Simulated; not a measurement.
# 1T-SnBr2 monolayer in a perpendicular field, part 2 of 2

What dipole does a perpendicular field induce in the 1T-SnBr2 monolayer, and does the gap follow? A positive field points along +c.

Plane-wave DFT, PBE-D3(BJ), built-in PAW (the session's first sound run).

So far, gap on the k-mesh (eV): 2.27 in steps 2, 7, 8, 10 and 11.

## (13) With spin-orbit coupling, k-mesh 12×12×1

This step: plane-wave DFT, PBE, fully relativistic PAW with spin-orbit coupling.

Heavy atoms split their bands by spin-orbit coupling, so this run uses fully relativistic files and two-component states.

Contents of input.yaml:

```yaml
crystal:
  lattice:
    - [4.3002096491, 0.0, 0.0]
    - [-2.1501048246, 3.7240907977, 0.0]
    - [0.0, 0.0, 21.3973415205]
  atoms:
    - { symbol: Br, position: [0.6666666667, 0.3333333333, 0.4206129996] }
    - { symbol: Sn, position: [0.0, 0.0, 0.5] }
    - { symbol: Br, position: [0.3333333333, 0.6666666667, 0.5793870004] }
kpoints:
  mp_grid: { grid: [12, 12, 1] }
  band_path: { path: [[0, 0, 0], [0.12, 0, 0]], npoints: 24 }
hamiltonian:
  xc: pbe
  pseudopotentials: { kind: paw_fr }
magnetization:
  noncollinear: true
  spin_orbit: true
scf:
  occupations: { method: fermi_dirac, width: 0.02585 }
  convergence: { dr2_threshold: 1.0e-09 }
efield:
  axis: 3
  dipole_correction: true
  ramp_position: 0.97
  ramp_width: 0.06
  amplitude: 0
output:
  write_potential: true
  write_density: true
  volumetric_format: npy
```

Run with:

```console
> dft run input.yaml --threads 4 --pin off --max-ram 6144MiB --backend cpu --events-out ev --progress --plain --runs-dir out
```

Run time: 22 s. Hardware: 4 threads of Intel Xeon Platinum 8488C (Sapphire Rapids), shared host; peak memory 1.5 GiB.

This step gave:

```
gap on the k-mesh                  : 2.209 eV
dipole along the normal            : 5.62e-6 e·Å
gap along the path                 : 2.381 eV
smallest direct gap along the path : 2.627 eV
ionisation energy, upper face      : 6.461 eV
electron affinity, upper face      : 4.252 eV
gap, the smaller of path and mesh  : 2.209 eV
```

The electronic bands at the labelled points (eV, zero at the Fermi level of the run, which the smearing sets inside the gap):

| point | band 25 | band 26 | band 27 | band 28 | band 29 | band 30 | band 31 | band 32 |
| --- | --- | --- | --- | --- | --- | --- | --- | --- |
| Γ | -2.42 | -2.42 | -1.56 | -1.56 | 1.06 | 1.06 | 2.41 | 2.41 |
| halfway | -2.45 | -2.45 | -1.48 | -1.48 | 1.18 | 1.18 | 2.40 | 2.40 |
| end | -2.46 | -2.46 | -1.32 | -1.32 | 1.44 | 1.44 | 2.37 | 2.37 |

The gap is 2.21 eV, with the valence edge 6.46 eV and the conduction edge 4.25 eV under the upper vacuum level.

## (14) With spin-orbit coupling, k-mesh 12×12×1, field 0.3 V/Å

The same in a field along the normal.

input.yaml, as its differences from that of step 13:

```diff
@@ -26,3 +26,3 @@
   ramp_width: 0.06
-  amplitude: 0
+  amplitude: 0.3
 output:
```

Wall time 21 s (4 threads); peak memory 1.6 GiB.

This step gave:

* gap on the k-mesh: 2.202 eV
* dipole along the normal: 0.1297 e·Å
* gap along the path: 2.371 eV
* smallest direct gap along the path: 2.621 eV
* gap, the smaller of path and mesh: 2.202 eV

The dipole is 0.130 e·Å, and the gap 2.202 eV.

## (15) A changed input

This step: plane-wave DFT, PBE-D3(BJ), built-in PAW.

A run with a changed input: it repeats the earlier run at 0.1 V/Å with efield.dipole_correction from true to false.

input.yaml, the sections that differ from step 14:

```yaml
kpoints:
  mp_grid: { grid: [18, 18, 1] }
  band_path:
    path: [[0, 0, 0], [0.5, 0, 0], [0.33333333, 0.33333333, 0], [0, 0, 0]]
    npoints: 16
hamiltonian:
  xc: pbe
  dispersion: d3bj
scf:
  occupations: { method: fermi_dirac, width: 0.02585 }
  convergence: { dr2_threshold: 1.0e-10 }
efield:
  axis: 3
  dipole_correction: false
  ramp_position: 0.97
  ramp_width: 0.06
  amplitude: 0.1
# crystal, output: as in step 14
# magnetization: removed
```

It took 6.6 s on 4 threads; peak memory 0.74 GiB.

| quantity | this run | earlier run | difference |
| --- | --- | --- | --- |
| dipole along the normal (e·Å) | 0.05589 | 0.04315 | 0.013 |
| gap along the path (eV) | 2.271 | 2.271 | -7.5e-5 |
| smallest direct gap along the path (eV) | 2.709 | 2.710 | -2.7e-4 |
| gap on the k-mesh (eV) | 2.271 | 2.271 | -7.5e-5 |

With the dipole correction off, the periodic images add a field of their own to the typed one.

What moves beyond 0.01 in its unit (for the dipole 0.5 % and 5e-5 e·Å): dipole along the normal (+0.0127 e·Å).

These numbers are not those of the isolated slab.

## (16) A changed input: hamiltonian.xc = "rpbe" and scf.lower_state_search = "full"

This step: plane-wave DFT, PBE-D3(BJ), built-in PAW, but for the change named below.

Another changed input: it repeats the earlier run at 0.1 V/Å with hamiltonian.xc from pbe to rpbe and scf.lower_state_search to full.

input.yaml, as its differences from that of step 15:

```diff
@@ -15,3 +15,3 @@
 hamiltonian:
-  xc: pbe
+  xc: rpbe
   dispersion: d3bj
@@ -20,5 +20,6 @@
   convergence: { dr2_threshold: 1.0e-10 }
+  lower_state_search: full
 efield:
   axis: 3
-  dipole_correction: false
+  dipole_correction: true
   ramp_position: 0.97
```

It took 83 s on 4 threads; peak memory 1.5 GiB.

This step gave:

- gap on the k-mesh: 2.383 eV
- dipole along the normal: 0.04308 e·Å
- gap along the path: 2.383 eV
- smallest direct gap along the path: 2.809 eV
- gap, the smaller of path and mesh: 2.383 eV

Electronic bands along the path, in eV, zero at the Fermi level of the run, which the smearing sets inside the gap:

| point | band 11 | band 12 | band 13 | band 14 | band 15 | band 16 | band 17 | band 18 |
| --- | --- | --- | --- | --- | --- | --- | --- | --- |
| Γ | -2.82 | -2.68 | -2.68 | -1.67 | 1.14 | 2.56 | 2.56 | 4.35 |
| halfway | -3.30 | -2.83 | -2.65 | -1.31 | 1.85 | 2.75 | 2.92 | 4.95 |
| M | -3.60 | -2.80 | -2.73 | -1.65 | 1.95 | 3.12 | 3.30 | 5.06 |
| halfway | -3.72 | -2.88 | -2.79 | -1.39 | 2.37 | 2.92 | 3.34 | 5.58 |
| K | -3.99 | -2.87 | -2.85 | -1.24 | 2.75 | 2.75 | 3.43 | 6.53 |
| halfway | -3.19 | -2.91 | -2.72 | -1.24 | 2.34 | 2.39 | 3.05 | 5.20 |
| Γ | -2.82 | -2.68 | -2.68 | -1.67 | 1.14 | 2.56 | 2.56 | 4.35 |

| quantity | this run | earlier run | difference |
| --- | --- | --- | --- |
| dipole along the normal (e·Å) | 0.04308 | 0.04315 | -7.5e-5 |
| gap along the path (eV) | 2.383 | 2.271 | 0.11 |
| smallest direct gap along the path (eV) | 2.809 | 2.710 | 0.099 |
| gap on the k-mesh (eV) | 2.383 | 2.271 | 0.11 |

What moves beyond 0.01 in its unit (for the dipole 0.5 % and 5e-5 e·Å): gap on the k-mesh (+0.111 eV), gap along the path (+0.111 eV) and smallest direct gap along the path (+0.0992 eV).

## (17) Results

- gap without field: 2.27 eV
- ionisation energy, upper face: 6.48 eV
- electron affinity, upper face: 4.21 eV
- equivalent conductor thickness, atoms held: 4.88 Å
- equivalent conductor thickness, atoms relaxed: 5.19 Å

**Reading.** The induced dipole equals that of a perfect conductor 4.88 Å thick, while the outer atoms lie 3.40 Å apart; an out-of-plane ε follows only once a thickness t is chosen, by 1 − 1/ε = 4.88 Å / t. The gap stays within 0.01 eV of 2.27 eV over the fields run, up to 0.35 V/Å in size. Letting the atoms follow the field adds 0.32 Å to the equivalent conductor thickness: the ionic part of the response. Semilocal functionals give gaps that are too small, and excitons are not included. The field series itself is without spin-orbit coupling.

[Logs are printed without paths, hosts, clocks, repeated set-up lines and the standing remarks that a program may print on its own settings, such as how far it seeks lower states.]

[Hosts, paths, dates, database ids (printed as entryN), source tags and the programs' standing remarks are cut or masked in the printed files.]

[Maps of the electrostatic potential energy from the program leave out the sawtooth potential of an applied field or a dipole correction, so their vacuum need not be flat; planar profiles and work functions include it.]
